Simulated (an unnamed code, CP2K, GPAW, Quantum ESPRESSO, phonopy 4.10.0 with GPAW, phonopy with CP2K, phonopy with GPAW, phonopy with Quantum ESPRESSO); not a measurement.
# RbSnH3 (Pm-3m): frozen phonons in the unit cell, part 2 of 3

Aim: the zone-centre modes of RbSnH3 (Pm-3m) from the forces on displaced atoms, in more than one program.

Quantum ESPRESSO 7.5; DFT PBE, scalar-relativistic, plane waves, JTH PAW pseudopotentials (first level; the others are named where they enter).

So far, highest optical zone-centre mode (no LO-TO term) (cm⁻¹): step 5 (from forces to phonons, Quantum ESPRESSO PBE (own cell)) 575.

The structure was built from a prototype and need not be the compound's stable phase.

### 7. Forces on displaced atoms, GPAW PBE (own cell)

Level of this step: DFT PBE, scalar-relativistic, plane waves, GPAW PAW setups (GPAW).

Contents of forces.py:

```python
import os
import numpy as np
from ase.io import read, write
from gpaw import GPAW, PW, FermiDirac
from glob import glob
from ase.parallel import parprint, world

def calculator(label):
    return GPAW(mode=PW(650), xc='PBE', kpts={'size': (8, 8, 8), 'gamma': True}, occupations=FermiDirac(0.1),
                convergence={'forces': 1e-4, 'density': 1e-7}, maxiter=200, txt=label + '.txt')

forces = []
for name in sorted(glob('POSCAR-*')):
    atoms = read(name, format='vasp')
    atoms.calc = calculator(name.replace('POSCAR', 'disp'))
    forces.append(atoms.get_forces())
    parprint(name, 'energy', round(atoms.get_potential_energy(), 6), 'eV  largest force', round(float(abs(forces[-1]).max()), 5), 'eV/A', flush=True)
if world.rank == 0:
    np.save('forces.npy', np.array(forces))
```

Contents of POSCAR:

```
Rb Sn H 
 1.0000000000000000
     4.4306915000000018    0.0000000000000000    0.0000000000000000
     0.0000000000000000    4.4306915000000018    0.0000000000000000
     0.0000000000000000    0.0000000000000000    4.4306915000000018
 Rb  Sn  H  
   1   1   3
Direct
  0.0000000000000000  0.0000000000000000  0.0000000000000000
  0.5000000000000000  0.5000000000000000  0.5000000000000000
  0.5000000000000000  0.5000000000000000  0.0000000000000000
  0.5000000000000000  0.0000000000000000  0.5000000000000000
  0.0000000000000000  0.5000000000000000  0.5000000000000000
```

Contents of displace.py:

```python
import phonopy
from phonopy.interface.calculator import read_crystal_structure, write_supercells_with_displacements

cell, info = read_crystal_structure('POSCAR', interface_mode='vasp')
ph = phonopy.Phonopy(cell, supercell_matrix=[1, 1, 1], primitive_matrix='P')
ph.generate_displacements(distance=0.02)
write_supercells_with_displacements('vasp', ph.supercell, ph.supercells_with_displacements)
ph.save('phonopy_disp.yaml')
print(len(ph.supercells_with_displacements), 'displaced supercells of', len(ph.supercell), 'atoms')
```

Run with:

```sh
$ python displace.py
$ mpirun -n 4 gpaw python forces.py
```

What it wrote:

```text
POSCAR-001 energy -14.635468 eV  largest force 0.02658 eV/A
POSCAR-002 energy -14.635572 eV  largest force 0.06976 eV/A
POSCAR-003 energy -14.63605 eV  largest force 0.06646 eV/A
```

Worked out from the results:

- net force left over, by displaced cell: 0, 4.00e-5, 0 eV/Å

The largest force components lie between 0.027 and 0.070 eV/Å. The forces are taken at 650 eV, well under the cutoff of the relaxation, so they carry a larger basis error.

### 8. From forces to phonons, GPAW PBE (own cell)

Contents of phonons.py:

```python
import numpy as np
import phonopy

ph = phonopy.load('phonopy_disp.yaml', produce_fc=False, is_nac=False)
f = np.load('forces.npy')
ph.forces = f - f.mean(axis=1, keepdims=True)
ph.produce_force_constants()
ph.symmetrize_force_constants()
ph.run_qpoints([[0, 0, 0]])
print('THz', np.round(ph.qpoints.frequencies[0], 3))
ph.set_irreps([0, 0, 0], degeneracy_tolerance=0.05)
ph.show_irreps()
```

Run with:

```sh
$ python phonons.py
```

What it wrote:

```text
THz [-33.954 -33.954 -33.954  -0.     -0.      0.      2.246   2.246   2.246
  16.326  16.326  16.326  17.261  17.261  17.261]

-------------------------------
  Irreducible representations
-------------------------------
q-point: [0. 0. 0.]
Point group: m-3m
Point group at q-point: m-3m

Original rotation matrices:

     1         2         3         4         5         6
 --------  --------  --------  --------  --------  --------
  1  0  0  -1  0  0   0 -1  0   0  1  0  -1  0  0   1  0  0
  0  1  0   0 -1  0   1  0  0  -1  0  0   0 -1  0   0  1  0
  0  0  1   0  0 -1   0  0  1   0  0 -1   0  0  1   0  0 -1

     7         8         9        10        11        12
 --------  --------  --------  --------  --------  --------
  0  1  0   0 -1  0   1  0  0  -1  0  0   0 -1  0   0  1  0
 -1  0  0   1  0  0   0 -1  0   0  1  0  -1  0  0   1  0  0
  0  0  1   0  0 -1   0  0 -1   0  0  1   0  0 -1   0  0  1

    13        14        15        16        17        18
 --------  --------  --------  --------  --------  --------
 -1  0  0   1  0  0   0  1  0   0 -1  0   0  0  1   0  0 -1
  0  1  0   0 -1  0   1  0  0  -1  0  0   1  0  0  -1  0  0
  0  0 -1   0  0  1   0  0 -1   0  0  1   0  1  0   0 -1  0

    19        20        21        22        23        24
 --------  --------  --------  --------  --------  --------
  0  0  1   0  0 -1   0  0  1   0  0 -1   0  0  1   0  0 -1
  0 -1  0   0  1  0  -1  0  0   1  0  0   0  1  0   0 -1  0
  1  0  0  -1  0  0   0 -1  0   0  1  0  -1  0  0   1  0  0

    25        26        27        28        29        30
 --------  --------  --------  --------  --------  --------
  0  0 -1   0  0  1   0  0 -1   0  0  1   0  0 -1   0  0  1
  1  0  0  -1  0  0   0 -1  0   0  1  0  -1  0  0   1  0  0
  0 -1  0   0  1  0  -1  0  0   1  0  0   0  1  0   0 -1  0

    31        32        33        34        35        36
 --------  --------  --------  --------  --------  --------
  0  0 -1   0  0  1   0  1  0   0 -1  0   1  0  0  -1  0  0
[...]
37        38        39        40        41        42
 --------  --------  --------  --------  --------  --------
[...]
43        44        45        46        47        48
 --------  --------  --------  --------  --------  --------
[...]
Transformation matrix:

 1.000  0.000  0.000
 0.000  1.000  0.000
 0.000  0.000  1.000

Rotation matrices after transformation matrix:

     E         i        C4        S4       C4^2       sgh
 --------  --------  --------  --------  --------  --------
[...]
C4        S4       C4^2       sgh       C2        sgd
 --------  --------  --------  --------  --------  --------
[...]
C4^2       sgh       C2        sgd       C3        S6
 --------  --------  --------  --------  --------  --------
[...]
C2        sgd       C3        S6        C4        S4
 --------  --------  --------  --------  --------  --------
[...]
C3        S6        C2        sgd       C3        S6
 --------  --------  --------  --------  --------  --------
[...]
C4        S4        C3        S6        C4        S4
 --------  --------  --------  --------  --------  --------
[...]
0  1  0   0 -1  0   0  0  1   0  0 -1   0  0  1   0  0 -1
  1  0  0  -1  0  0   1  0  0  -1  0  0   0 -1  0   0  1  0

    C3        S6        C2        sgd       C3        S6
 --------  --------  --------  --------  --------  --------
  0 -1  0   0  1  0  -1  0  0   1  0  0   0 -1  0   0  1  0
  0  0  1   0  0 -1   0  0  1   0  0 -1   0  0 -1   0  0  1
 -1  0  0   1  0  0   0  1  0   0 -1  0   1  0  0  -1  0  0

    C2        sgd       C3        S6        C4        S4
 --------  --------  --------  --------  --------  --------
 -1  0  0   1  0  0   0  1  0   0 -1  0   1  0  0  -1  0  0
  0  0 -1   0  0  1   0  0 -1   0  0  1   0  0 -1   0  0  1
  0 -1  0   0  1  0  -1  0  0   1  0  0   0  1  0   0 -1  0

Character table:

  1 ( -33.954): T1u
    ( 3,   0.0) ( 3, 180.0) ( 1,   0.0) ( 1, 180.0) ( 1, 180.0) ( 1,   0.0)
    ( 1,   0.0) ( 1, 180.0) ( 1, 180.0) ( 1,   0.0) ( 1, 180.0) ( 1,   0.0)
    ( 1, 180.0) ( 1,   0.0) ( 1, 180.0) ( 1,   0.0) ( 0,   0.0) ( 0,   0.0)
    ( 1, 180.0) ( 1,   0.0) ( 0,   0.0) ( 0,   0.0) ( 1,   0.0) ( 1, 180.0)
    ( 0,   0.0) ( 0,   0.0) ( 1, 180.0) ( 1,   0.0) ( 0,   0.0) ( 0,   0.0)
    ( 1,   0.0) ( 1, 180.0) ( 0,   0.0) ( 0,   0.0) ( 1,   0.0) ( 1, 180.0)
    ( 0,   0.0) ( 0,   0.0) ( 1, 180.0) ( 1,   0.0) ( 0,   0.0) ( 0,   0.0)
    ( 1, 180.0) ( 1,   0.0) ( 0,   0.0) ( 0,   0.0) ( 1,   0.0) ( 1, 180.0)

  4 (  -0.000): T1u
    ( 3,   0.0) ( 3, 180.0) ( 1,   0.0) ( 1, 180.0) ( 1, 180.0) ( 1,   0.0)
    ( 1,   0.0) ( 1, 180.0) ( 1, 180.0) ( 1,   0.0) ( 1, 180.0) ( 1,   0.0)
    ( 1, 180.0) ( 1,   0.0) ( 1, 180.0) ( 1,   0.0) ( 0,   0.0) ( 0,   0.0)
    ( 1, 180.0) ( 1,   0.0) ( 0,   0.0) ( 0,   0.0) ( 1,   0.0) ( 1, 180.0)
    ( 0,   0.0) ( 0,   0.0) ( 1, 180.0) ( 1,   0.0) ( 0,   0.0) ( 0,   0.0)
    ( 1,   0.0) ( 1, 180.0) ( 0,   0.0) ( 0,   0.0) ( 1,   0.0) ( 1, 180.0)
    ( 0,   0.0) ( 0,   0.0) ( 1, 180.0) ( 1,   0.0) ( 0,   0.0) ( 0,   0.0)
    ( 1, 180.0) ( 1,   0.0) ( 0,   0.0) ( 0,   0.0) ( 1,   0.0) ( 1, 180.0)

  7 (   2.246): T1u
[...]
10 (  16.326): T2u
[...]
13 (  17.261): T1u
    ( 3,   0.0) ( 3, 180.0) ( 1,   0.0) ( 1, 180.0) ( 1, 180.0) ( 1,   0.0)
    ( 1,   0.0) ( 1, 180.0) ( 1, 180.0) ( 1,   0.0) ( 1, 180.0) ( 1,   0.0)
    ( 1, 180.0) ( 1,   0.0) ( 1, 180.0) ( 1,   0.0) ( 0,   0.0) ( 0,   0.0)
    ( 1, 180.0) ( 1,   0.0) ( 0,   0.0) ( 0,   0.0) ( 1,   0.0) ( 1, 180.0)
    ( 0,   0.0) ( 0,   0.0) ( 1, 180.0) ( 1,   0.0) ( 0,   0.0) ( 0,   0.0)
    ( 1,   0.0) ( 1, 180.0) ( 0,   0.0) ( 0,   0.0) ( 1,   0.0) ( 1, 180.0)
    ( 0,   0.0) ( 0,   0.0) ( 1, 180.0) ( 1,   0.0) ( 0,   0.0) ( 0,   0.0)
    ( 1, 180.0) ( 1,   0.0) ( 0,   0.0) ( 0,   0.0) ( 1,   0.0) ( 1, 180.0)
```

Worked out from the results:

```
highest optical zone-centre mode (no LO-TO term) : 575.8 cm⁻¹
lowest optical zone-centre mode                  : -1133 cm⁻¹
```

No LO-TO term; unit eigenvectors of the mass-weighted matrix. The modes at Γ (shares of kinetic energy by element, %) (negative means imaginary):

```
mode  frequency (cm⁻¹)  symmetry  Rb %  Sn %  H %
   1           -1132.6       T1u     0     0   99
   2           -1132.6       T1u     0     0   99
   3           -1132.6       T1u     0     0   99
   4               0.0       T1u    41    57    1
   5               0.0       T1u    41    57    1
   6               0.0       T1u    41    57    1
   7              74.9       T1u    59    41    1
   8              74.9       T1u    59    41    1
   9              74.9       T1u    59    41    1
  10             544.6       T2u     0     0  100
  11             544.6       T2u     0     0  100
  12             544.6       T2u     0     0  100
  13             575.8       T1u     0     2   98
  14             575.8       T1u     0     2   98
  15             575.8       T1u     0     2   98
```

The highest optical mode goes from 575.2 cm⁻¹ in the first level to 575.8 cm⁻¹, in a cell 0.1 % smaller.

### 9. The two compared: Quantum ESPRESSO PBE JTH PAW 40 (own cell) and GPAW PBE 650 (own cell)

Both runs label their modes, so like is set beside like.

Numbers from this step:

* root-mean-square difference: 6.03 cm⁻¹
* largest difference: 11.98 cm⁻¹

Optical modes, paired by symmetry label. Frequencies side by side, by row:

```
q (reciprocal lattice)  mode  Quantum ESPRESSO PBE JTH PAW 40 (own cell) (cm⁻¹)  GPAW PBE 650 (own cell) (cm⁻¹)
                 0 0 0     1                                              -1121                           -1133
                 0 0 0     2                                              -1121                           -1133
                 0 0 0     3                                              -1121                           -1133
                 0 0 0     7                                              76.11                           74.92
                 0 0 0     8                                              76.11                           74.92
                 0 0 0     9                                              76.11                           74.92
                 0 0 0    10                                              544.2                           544.6
                 0 0 0    11                                              544.2                           544.6
                 0 0 0    12                                              544.2                           544.6
                 0 0 0    13                                              575.2                           575.8
                 0 0 0    14                                              575.2                           575.8
                 0 0 0    15                                              575.2                           575.8
```

The largest difference on the solved modes is 12.0 cm⁻¹, 1.1 % of the first level's largest frequency in size, on a mode that goes from 1121i to 1133i cm⁻¹.

### 10. Forces on displaced atoms, GPAW PBE szp(dzp)

Atomic orbitals (szp(dzp)) on a grid make a smaller and less complete basis than plane waves.

This step: DFT PBE, scalar-relativistic, numerical atomic orbitals (szp(dzp)), GPAW PAW setups (GPAW 26.7.0).

forces.py, as its differences from that of step 7:

```diff
@@ -3,3 +3,3 @@
 from ase.io import read, write
-from gpaw import GPAW, PW, FermiDirac
+from gpaw import GPAW, FermiDirac
 from glob import glob
@@ -8,4 +8,4 @@
 def calculator(label):
-    return GPAW(mode=PW(650), xc='PBE', kpts={'size': (8, 8, 8), 'gamma': True}, occupations=FermiDirac(0.1),
-                convergence={'forces': 1e-4, 'density': 1e-7}, maxiter=200, txt=label + '.txt')
+    return GPAW(mode='lcao', basis='szp(dzp)', h=0.14, xc='PBE', kpts={'size': (8, 8, 8), 'gamma': True},
+                occupations=FermiDirac(0.1), convergence={'density': 1e-7}, maxiter=200, txt=label + '.txt')
```

Contents of POSCAR:

```
Rb Sn H 
 1.0000000000000000
     4.4324518000000017    0.0000000000000000    0.0000000000000000
     0.0000000000000000    4.4324518000000017    0.0000000000000000
     0.0000000000000000    0.0000000000000000    4.4324518000000017
 Rb  Sn  H  
   1   1   3
Direct
  0.0000000000000000  0.0000000000000000  0.0000000000000000
  0.5000000000000000  0.5000000000000000  0.5000000000000000
  0.5000000000000000  0.5000000000000000  0.0000000000000000
  0.5000000000000000  0.0000000000000000  0.5000000000000000
  0.0000000000000000  0.5000000000000000  0.5000000000000000
```

displace.py is that of step 7.

Run with:

```sh
$ python displace.py
$ mpirun -n 4 gpaw python forces.py
```

What it wrote:

```text
POSCAR-001 energy -13.700146 eV  largest force 0.02927 eV/A
POSCAR-002 energy -13.700316 eV  largest force 0.07424 eV/A
```

The run was cut off at its time limit.

The time allotted to this level ran out, so this level gives no phonons.

### 11. Forces on displaced atoms, CP2K GFN1-xTB

Extended tight binding keeps a minimal basis and fitted matrix elements, to save cost against DFT; its parameters were fitted to molecules.

This step: GFN1-xTB tight binding, periodic (CP2K 2026.2).

Contents of forces.py:

```python
import os
import numpy as np
from ase.io import read, write
from ase.calculators.cp2k import CP2K
from glob import glob

INP = '''&FORCE_EVAL
 &DFT
  &QS
   METHOD xTB
   EPS_DEFAULT 1E-12
   &XTB
    GFN_TYPE 1
    DO_EWALD T
    CHECK_ATOMIC_CHARGES F
   &END
  &END
  &POISSON
   &EWALD
    EWALD_TYPE SPME
    ALPHA 1.0
    GMAX 75
   &END
  &END
  &KPOINTS
   SCHEME MONKHORST-PACK 8 8 8
   GAMMA_CENTERED T
  &END
  &SCF
   EPS_SCF 1E-6
   SCF_GUESS ATOMIC
   ADDED_MOS 10
   &DIAGONALIZATION
   &END
   &MIXING
    METHOD BROYDEN_MIXING
    ALPHA 0.2
    NBUFFER 10
   &END
   &SMEAR
    METHOD FERMI_DIRAC
    ELECTRONIC_TEMPERATURE 1160
   &END
  &END
 &END
&END'''

def calculator(label):
    return CP2K(command='mpirun -n 4 cp2k.psmp -s', label=label, xc=None, basis_set=None, basis_set_file=None, potential_file=None,
                pseudo_potential=None, cutoff=None, max_scf=200, poisson_solver=None, stress_tensor=False, print_level='MEDIUM', inp=INP)

forces = []
for name in sorted(glob('POSCAR-*')):
    atoms = read(name, format='vasp')
    atoms.calc = calculator(name.replace('POSCAR', 'disp'))
    forces.append(atoms.get_forces())
    print(name, 'energy', round(atoms.get_potential_energy(), 6), 'eV  largest force', round(float(abs(forces[-1]).max()), 5), 'eV/A', flush=True)
    atoms.calc.close()
np.save('forces.npy', np.array(forces))
```

POSCAR is that of step 10.

displace.py, as its differences from that of step 10:

```diff
@@ -5,3 +5,3 @@
 ph = phonopy.Phonopy(cell, supercell_matrix=[1, 1, 1], primitive_matrix='P')
-ph.generate_displacements(distance=0.02)
+ph.generate_displacements(distance=0.03)
 write_supercells_with_displacements('vasp', ph.supercell, ph.supercells_with_displacements)
```

Run with:

```sh
$ python displace.py
$ python forces.py
```

What it wrote:

```text
POSCAR-001 energy -122.892513 eV  largest force 0.1797 eV/A
POSCAR-002 energy -122.893515 eV  largest force 0.11471 eV/A
POSCAR-003 energy -122.895416 eV  largest force 0.05588 eV/A
```

Worked out from the results:

```
net force left over, by displaced cell : 0, 0, 0 eV/Å
```

The largest force components lie between 0.056 and 0.18 eV/Å.

(Continued in part 3 of 3.)

[Host names and launcher messages were left out of these logs when they were recorded.]

[Logs are printed without paths, hosts, clocks, repeated set-up lines and the standing remarks that a program may print on its own settings, such as how far it seeks lower states.]

[Hosts, paths, dates, database ids (printed as entryN), source tags and the programs' standing remarks are cut or masked in the printed files.]
